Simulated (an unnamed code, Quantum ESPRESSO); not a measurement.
# Mode couplings of AgAu in the L10 ordering in a second program, part 4 of 5

Each step names its level of theory.

So far, highest frequency, solved or plainly interpolated (cm⁻¹): step 4 (second program, linear response: Gaussian smearing of 0.2 eV) 185. The relaxed cell has a = 2.813, c = 4.103 Å (conventional setting).

The structure was built from a prototype and need not be the compound's stable phase.

### Step 6. Second program, linear response: Gaussian smearing of 0.2 eV (run 2)

Level of this step: DFT LDA, scalar-relativistic, plane waves, GBRV ultrasoft pseudopotentials (Quantum ESPRESSO).

ph.x gives each mode's frequency and linewidth; λ of a mode follows from Gaussian double-delta sums over the k mesh, here at four widths.

File ph.in:

```
phonons and couplings
 &inputph
    prefix='x',
    outdir='./tmp',
    tr2_ph=1.0d-15,
    fildyn='x.dyn',
    fildvscf='dvscf',
    ldisp=.true.,
    nq1=2,
    nq2=2,
    nq3=2,
    electron_phonon='simple',
    el_ph_ngauss=0,
    el_ph_sigma=0.00734986,
    el_ph_nsigma=4,
    alpha_mix(1)=0.5,
    amass(1)=107.8682,
    amass(2)=196.9666,
 /
```

Started as:

```
$ OMP_NUM_THREADS=1 mpirun -n 4 ph.x -nk 4 -in ph.in > ph.x.log
```

What it wrote:

```text
[banner, memory and clock lines left out]
Program PHONON v.7.5

     ./tmp/x.save/

     IMPORTANT: XC functional enforced from input :
     Exchange-correlation= PZ
                           (   1   1   0   0   0   0   0)
     Any further DFT definition will be discarded
     Please, verify this is what you really want

     G-vector sticks info

     Reading collected, re-writing distributed wavefunctions in ./tmp/

     Dynamical matrices for ( 2, 2, 2)  uniform grid of q-points
     (   6 q-points):
       N         xq(1)         xq(2)         xq(3)
       1   0.000000000   0.000000000   0.000000000
       2   0.000000000   0.000000000  -0.342827798
       3   0.000000000  -0.500000000   0.000000000
       4   0.000000000  -0.500000000  -0.342827798
       5  -0.500000000  -0.500000000   0.000000000
       6  -0.500000000  -0.500000000  -0.342827798

     Number and degeneracy of irreps per q-point
       N         xq(1)         xq(2)         xq(3)   N irreps
       1   0.000000000   0.000000000   0.000000000       4
        1   1   2   2
       2   0.000000000   0.000000000  -0.342827798       4
        1   2   1   2
       3   0.000000000  -0.500000000   0.000000000       6
     No degeneracy
       4   0.000000000  -0.500000000  -0.342827798       6
     No degeneracy
       5  -0.500000000  -0.500000000   0.000000000       4
        1   1   2   2
       6  -0.500000000  -0.500000000  -0.342827798       4
        1   2   1   2

     Saving dvscf to file. Distribute only q points, not irreducible representations.

     Calculation of q =    0.0000000   0.0000000   0.0000000

     phonons and couplings

     bravais-lattice index     =            6
     lattice parameter (alat)  =       5.3165  a.u.
     unit-cell volume          =     219.1599 (a.u.)^3
     number of atoms/cell      =            2
     number of atomic types    =            2
     kinetic-energy cut-off    =      35.0000  Ry
     charge density cut-off    =     280.0000  Ry
     convergence threshold     =      1.0E-15
     beta                      =       0.5000
     number of iterations used =            4
     Exchange-correlation= PZ
                           (   1   1   0   0   0   0   0)

     celldm(1)=    5.31646  celldm(2)=    0.00000  celldm(3)=    1.45846
     celldm(4)=    0.00000  celldm(5)=    0.00000  celldm(6)=    0.00000

     crystal axes: (cart. coord. in units of alat)
               a(1) = (  1.0000  0.0000  0.0000 )
               a(2) = (  0.0000  1.0000  0.0000 )
               a(3) = (  0.0000  0.0000  1.4585 )

     reciprocal axes: (cart. coord. in units 2 pi/alat)
               b(1) = (  1.0000  0.0000  0.0000 )
               b(2) = (  0.0000  1.0000  0.0000 )
               b(3) = (  0.0000  0.0000  0.6857 )

     Atoms inside the unit cell:

     Cartesian axes

     site n.  atom      mass           positions (alat units)
        1  Ag    107.8682   tau(    1) = (    0.00000    0.00000    0.00000  )
        2  Au    196.9666   tau(    2) = (    0.50000    0.50000    0.72923  )

     Computing dynamical matrix for
                    q = (   0.0000000   0.0000000   0.0000000 )

     17 Sym.Ops. (with q -> -q+G )

     G cutoff =  200.4671  (  17249 G-vectors)     FFT grid: ( 30, 30, 45)
     G cutoff =  100.2335  (   6113 G-vectors)  smooth grid: ( 24, 24, 30)

     number of k points=    60  Gaussian smearing, width (Ry)=  0.0147

     PseudoPot. # 1 for Ag read from file:
     ./pseudo/Ag.upf
     Pseudo is Ultrasoft + core correction, Zval = 19.0
     Using radial grid of  887 points,  6 beta functions with:
                l(1) =   0
                l(2) =   0
                l(3) =   1
                l(4) =   1
                l(5) =   2
                l(6) =   2
     Q(r) pseudized with  6 coefficients,  rinner =    1.300   1.300   1.300
                                                       1.300   1.300

     PseudoPot. # 2 for Au read from file:
     ./pseudo/Au.upf
     Pseudo is Ultrasoft + core correction, Zval = 11.0
     Using radial grid of  985 points,  7 beta functions with:
                l(1) =   0
                l(2) =   0
                l(3) =   1
                l(4) =   1
                l(5) =   2
                l(6) =   2
                l(7) =   3
     Q(r) pseudized with  6 coefficients,  rinner =    1.900   1.900   1.900
                                                       1.900   1.900   1.900
                                                       1.900

     Mode symmetry, D_4h(4/mmm) point group:

     Atomic displacements:
     There are    4 irreducible representations

     Representation     1      1 modes -  To be done

     Representation     2      1 modes -  To be done

     Representation     3      2 modes -  To be done

     Representation     4      2 modes -  To be done

     Alpha used in Ewald sum =   2.7000

     Representation #   1 mode #   1

     Self-consistent Calculation

     Pert. #  1: Fermi energy shift (Ry) =     0.0000E+00     0.0000E+00

      thresh= 1.000E-02 alpha_mix =  0.500 |ddv_scf|^2 =  4.570E-04

     Pert. #  1: Fermi energy shift (Ry) =     0.0000E+00     0.0000E+00

      thresh= 2.138E-03 alpha_mix =  0.500 |ddv_scf|^2 =  9.440E-05

     Pert. #  1: Fermi energy shift (Ry) =     0.0000E+00     0.0000E+00

      thresh= 9.716E-04 alpha_mix =  0.500 |ddv_scf|^2 =  7.739E-07

     Pert. #  1: Fermi energy shift (Ry) =     0.0000E+00     0.0000E+00

      thresh= 8.797E-05 alpha_mix =  0.500 |ddv_scf|^2 =  2.408E-08

     Pert. #  1: Fermi energy shift (Ry) =     0.0000E+00     0.0000E+00

      thresh= 1.552E-05 alpha_mix =  0.500 |ddv_scf|^2 =  9.098E-11

     Pert. #  1: Fermi energy shift (Ry) =     0.0000E+00     0.0000E+00

      thresh= 9.538E-07 alpha_mix =  0.500 |ddv_scf|^2 =  3.548E-12

     Pert. #  1: Fermi energy shift (Ry) =     0.0000E+00     0.0000E+00

      thresh= 1.884E-07 alpha_mix =  0.500 |ddv_scf|^2 =  5.811E-14

     Pert. #  1: Fermi energy shift (Ry) =     0.0000E+00     0.0000E+00

      thresh= 2.411E-08 alpha_mix =  0.500 |ddv_scf|^2 =  3.308E-16

     End of self-consistent calculation

     Convergence has been achieved

     Representation #   2 mode #   2

     Self-consistent Calculation

     Pert. #  1: Fermi energy shift (Ry) =     0.0000E+00     0.0000E+00

      thresh= 1.000E-02 alpha_mix =  0.500 |ddv_scf|^2 =  1.024E-04

     Pert. #  1: Fermi energy shift (Ry) =     0.0000E+00     0.0000E+00

      thresh= 1.012E-03 alpha_mix =  0.500 |ddv_scf|^2 =  2.750E-05

     Pert. #  1: Fermi energy shift (Ry) =     0.0000E+00     0.0000E+00

      thresh= 5.244E-04 alpha_mix =  0.500 |ddv_scf|^2 =  2.571E-08

[...]
./pseudo/Au.upf
     Pseudo is Ultrasoft + core correction, Zval = 11.0
     Using radial grid of  985 points,  7 beta functions with:
[...]
Q(r) pseudized with  6 coefficients,  rinner =    1.900   1.900   1.900
                                                       1.900   1.900   1.900
                                                       1.900

     atomic species   valence    mass     pseudopotential
     Ag               19.00   107.86820     Ag( 1.00)
     Au               11.00   196.96660     Au( 1.00)

     16 Sym. Ops., with inversion, found

   Cartesian axes

     site n.     atom                  positions (alat units)
         1        Ag     tau(   1) = (   0.0000000   0.0000000   0.0000000  )
         2        Au     tau(   2) = (   0.5000000   0.5000000   0.7292291  )

     number of k points=   120  Gaussian smearing, width (Ry)=  0.0147

     Number of k-points >= 100: set verbosity='high' to print them.

     Dense  grid:    17249 G-vectors     FFT dimensions: (  30,  30,  45)

     Smooth grid:     6113 G-vectors     FFT dimensions: (  24,  24,  30)

     The potential is recalculated from file :
     ./tmp/_ph0/x.q_6/x.save/charge-density

     Starting wfcs are   22 atomic +    3 random wfcs

     Band Structure Calculation
     Davidson diagonalization with overlap

     ethr =  3.33E-11,  avg # of iterations = 17.3

     End of band structure calculation

     Number of k-points >= 100: set verbosity='high' to print the bands.

     the Fermi energy is    17.2932 ev

     Writing config to output data dir ./tmp/_ph0/x.q_6/x.save/ :
     XML data file

     phonons and couplings

     bravais-lattice index     =            6
     lattice parameter (alat)  =       5.3165  a.u.
     unit-cell volume          =     219.1599 (a.u.)^3
     number of atoms/cell      =            2
     number of atomic types    =            2
     kinetic-energy cut-off    =      35.0000  Ry
     charge density cut-off    =     280.0000  Ry
     convergence threshold     =      1.0E-15
     beta                      =       0.5000
     number of iterations used =            4
     Exchange-correlation= PZ
                           (   1   1   0   0   0   0   0)

     celldm(1)=    5.31646  celldm(2)=    0.00000  celldm(3)=    1.45846
     celldm(4)=    0.00000  celldm(5)=    0.00000  celldm(6)=    0.00000

     crystal axes: (cart. coord. in units of alat)
               a(1) = (  1.0000  0.0000  0.0000 )
               a(2) = (  0.0000  1.0000  0.0000 )
               a(3) = (  0.0000  0.0000  1.4585 )

     reciprocal axes: (cart. coord. in units 2 pi/alat)
               b(1) = (  1.0000  0.0000  0.0000 )
               b(2) = (  0.0000  1.0000  0.0000 )
               b(3) = (  0.0000  0.0000  0.6857 )

     Atoms inside the unit cell:

     Cartesian axes

     site n.  atom      mass           positions (alat units)
        1  Ag    107.8682   tau(    1) = (    0.00000    0.00000    0.00000  )
        2  Au    196.9666   tau(    2) = (    0.50000    0.50000    0.72923  )

     Computing dynamical matrix for
                    q = (  -0.5000000  -0.5000000  -0.3428278 )

     17 Sym.Ops. (with q -> -q+G )

     G cutoff =  200.4671  (  17249 G-vectors)     FFT grid: ( 30, 30, 45)
     G cutoff =  100.2335  (   6113 G-vectors)  smooth grid: ( 24, 24, 30)

     number of k points=   120  Gaussian smearing, width (Ry)=  0.0147

     PseudoPot. # 1 for Ag read from file:
     ./pseudo/Ag.upf
     Pseudo is Ultrasoft + core correction, Zval = 19.0
     Using radial grid of  887 points,  6 beta functions with:
[...]
l(6) =   2
     Q(r) pseudized with  6 coefficients,  rinner =    1.300   1.300   1.300
                                                       1.300   1.300

     PseudoPot. # 2 for Au read from file:
     ./pseudo/Au.upf
     Pseudo is Ultrasoft + core correction, Zval = 11.0
     Using radial grid of  985 points,  7 beta functions with:
                l(1) =   0
                l(2) =   0
                l(3) =   1
                l(4) =   1
                l(5) =   2
                l(6) =   2
                l(7) =   3
     Q(r) pseudized with  6 coefficients,  rinner =    1.900   1.900   1.900
                                                       1.900   1.900   1.900
                                                       1.900

     Mode symmetry, D_4h(4/mmm) point group:

     Atomic displacements:
     There are    4 irreducible representations

     Representation     1      1 modes -  To be done

     Representation     2      2 modes -  To be done

     Representation     3      1 modes -  To be done

     Representation     4      2 modes -  To be done

     Alpha used in Ewald sum =   2.7000

     Representation #   1 mode #   1

     Self-consistent Calculation

[...]
End of self-consistent calculation

     Convergence has been achieved

     Representation #   2 modes #   2   3

     Self-consistent Calculation

[...]
End of self-consistent calculation

     Convergence has been achieved

     Representation #   3 mode #   4

     Self-consistent Calculation

[...]
thresh= 5.458E-08 alpha_mix =  0.500 |ddv_scf|^2 =  3.449E-16

     End of self-consistent calculation

     Convergence has been achieved

     Representation #   4 modes #   5   6

     Self-consistent Calculation

      thresh= 1.000E-02 alpha_mix =  0.500 |ddv_scf|^2 =  7.778E-05

      thresh= 8.819E-04 alpha_mix =  0.500 |ddv_scf|^2 =  1.415E-06

      thresh= 1.190E-04 alpha_mix =  0.500 |ddv_scf|^2 =  4.820E-08

      thresh= 2.195E-05 alpha_mix =  0.500 |ddv_scf|^2 =  2.152E-10

      thresh= 1.467E-06 alpha_mix =  0.500 |ddv_scf|^2 =  1.087E-12

      thresh= 1.043E-07 alpha_mix =  0.500 |ddv_scf|^2 =  6.113E-14

      thresh= 2.473E-08 alpha_mix =  0.500 |ddv_scf|^2 =  2.864E-16

     End of self-consistent calculation

     Convergence has been achieved

     Number of q in the star =    1
     List of q in the star:
          1  -0.500000000  -0.500000000  -0.342827798

     Diagonalizing the dynamical matrix

     q = (   -0.500000000  -0.500000000  -0.342827798 )

 **************************************************************************
     freq (    1) =       2.595953 [THz] =      86.591681 [cm-1]
     freq (    2) =       3.625053 [THz] =     120.918765 [cm-1]
     freq (    3) =       4.048019 [THz] =     135.027370 [cm-1]
     freq (    4) =       4.048019 [THz] =     135.027370 [cm-1]
     freq (    5) =       4.768926 [THz] =     159.074253 [cm-1]
     freq (    6) =       4.768926 [THz] =     159.074253 [cm-1]
 **************************************************************************

     Mode symmetry, D_4h(4/mmm) point group:

     freq (   1-   1) =         86.6  [cm-1]   --> B_2g X_3  M_3
     freq (   2-   2) =        120.9  [cm-1]   --> A_2u X_4' M_4'
     freq (   3-   4) =        135.0  [cm-1]   --> E_g  X_5  M_5
     freq (   5-   6) =        159.1  [cm-1]   --> E_u  X_5' M_5'

     Gaussian Broadening:   0.007 Ry, ngauss=   0
     DOS =  5.929290 states/spin/Ry/Unit Cell at Ef= 17.328130 eV
     double delta at Ef =  0.000000
[...]
Gaussian Broadening:   0.015 Ry, ngauss=   0
     DOS =  4.888805 states/spin/Ry/Unit Cell at Ef= 17.293185 eV
     double delta at Ef =  1.040455
[...]
Gaussian Broadening:   0.022 Ry, ngauss=   0
     DOS =  4.590962 states/spin/Ry/Unit Cell at Ef= 17.270238 eV
     double delta at Ef =  6.266265
[...]
lambda(    5)=  0.0004   gamma=    0.04 GHz
     lambda(    6)=  0.0004   gamma=    0.04 GHz

     Gaussian Broadening:   0.029 Ry, ngauss=   0
     DOS =  4.346194 states/spin/Ry/Unit Cell at Ef= 17.254924 eV
     double delta at Ef = 11.606095
     lambda(    1)=  0.0915   gamma=    2.56 GHz
     lambda(    2)=  0.0047   gamma=    0.26 GHz
     lambda(    3)=  0.0054   gamma=    0.37 GHz
     lambda(    4)=  0.0054   gamma=    0.37 GHz
     lambda(    5)=  0.0034   gamma=    0.32 GHz
     lambda(    6)=  0.0034   gamma=    0.32 GHz
```

Hardware: 4 MPI ranks of Arm Neoverse V1, shared host.

This step gave:

* omega log against width: 8.75, 10.71, 11.08, 11.25 meV, at widths 0.1 to 0.4 eV

As ph.x prints them, no sum rule imposed; at the zone centre the sum is no linewidth. Double-delta sums:

```tsv
q1	q2	q3	star	mode	omega (meV)	lambda_q, sigma 0.1 eV	lambda_q, sigma 0.2 eV	lambda_q, sigma 0.3 eV	lambda_q, sigma 0.4 eV	half width at sigma 0.2 (meV)
0	0	0	1	1	-0.9325	0	0	0	0	1.65e-4
0	0	0	1	2	-0.9325	0	0	0	0	1.65e-4
0	0	0	1	3	-0.7662	0	0	0	0	0
0	0	0	1	4	12.56	5.00e-4	0.0275	0.0495	0.0526	0.00488
0	0	0	1	5	12.56	5.00e-4	0.0275	0.0495	0.0526	0.00488
0	0	0	1	6	21.57	0	0	0	1.00e-4	0
0	0	-0.5	1	1	7.104	0.616	0.2149	0.1439	0.1115	0.01224
0	0	-0.5	1	2	7.104	0.616	0.2149	0.1439	0.1115	0.01224
0	0	-0.5	1	3	9.788	0.3546	0.1172	0.0745	0.0572	0.01266
0	0	-0.5	1	4	9.788	0.3546	0.1172	0.0745	0.0572	0.01266
0	0	-0.5	1	5	13.38	9.00e-4	0.017	0.0219	0.0183	0.003433
0	0	-0.5	1	6	18.07	0.0096	0.0337	0.0351	0.0297	0.01245
0	-0.5	0	2	1	7.876	0	0.0052	0.0154	0.0202	3.72e-4
0	-0.5	0	2	2	9.076	0	0.0052	0.0153	0.0204	4.96e-4
0	-0.5	0	2	3	10.99	1.00e-4	0.0255	0.0602	0.0754	0.003474
0	-0.5	0	2	4	15.52	0	0.0017	0.0107	0.0165	4.55e-4
0	-0.5	0	2	5	17.59	0.0826	0.0856	0.0647	0.0525	0.0299
0	-0.5	0	2	6	21.03	0.0293	0.0466	0.0368	0.0305	0.02324
0	-0.5	-0.5	2	1	8.395	0	0	1.00e-4	0.001	0
0	-0.5	-0.5	2	2	8.984	0	0.0032	0.0125	0.0208	2.89e-4
0	-0.5	-0.5	2	3	9.233	0	0	0	4.00e-4	0
0	-0.5	-0.5	2	4	10.27	0	3.00e-4	9.00e-4	0.0033	4.14e-5
0	-0.5	-0.5	2	5	22.03	0	0.0022	0.005	0.0058	0.001199
0	-0.5	-0.5	2	6	22.88	0	7.00e-4	0.0026	0.0042	3.72e-4
-0.5	-0.5	0	1	1	11.66	0	0	1.00e-4	0.0013	0
-0.5	-0.5	0	1	2	14.31	0.0025	0.0357	0.033	0.0295	0.008271
-0.5	-0.5	0	1	3	14.31	0.0025	0.0357	0.033	0.0295	0.008271
-0.5	-0.5	0	1	4	14.94	0	0	1.00e-4	0.0017	0
-0.5	-0.5	0	1	5	22.21	3.00e-4	0.0044	0.0052	0.0071	0.002481
-0.5	-0.5	0	1	6	22.21	3.00e-4	0.0044	0.0052	0.0071	0.002481
-0.5	-0.5	-0.5	1	1	10.74	0	0.01	0.0603	0.0915	0.001282
-0.5	-0.5	-0.5	1	2	14.99	0	0	5.00e-4	0.0047	0
-0.5	-0.5	-0.5	1	3	16.74	0	0	7.00e-4	0.0054	0
-0.5	-0.5	-0.5	1	4	16.74	0	0	7.00e-4	0.0054	0
-0.5	-0.5	-0.5	1	5	19.72	0	0	4.00e-4	0.0034	0
-0.5	-0.5	-0.5	1	6	19.72	0	0	4.00e-4	0.0034	0
```

Mean over the q mesh without its centre; few wavevectors enter, so none of the widths can be taken as converged. Coupling constant λ, lambda against Gaussian width:

```tsv
Gaussian width (eV)	coupling constant λ, lambda
0.100	0.312
0.200	0.165
0.300	0.154
0.400	0.154
```

λ runs from 0.312 at 0.1 eV to 0.154 at 0.4 eV.

(Continued in part 5 of 5.)

[Logs are printed without paths, hosts, clocks, repeated set-up lines and the standing remarks that a program may print on its own settings, such as how far it seeks lower states.]

[Hosts, paths, dates, database ids (printed as entryN), source tags and the programs' standing remarks are cut or masked in the printed files.]
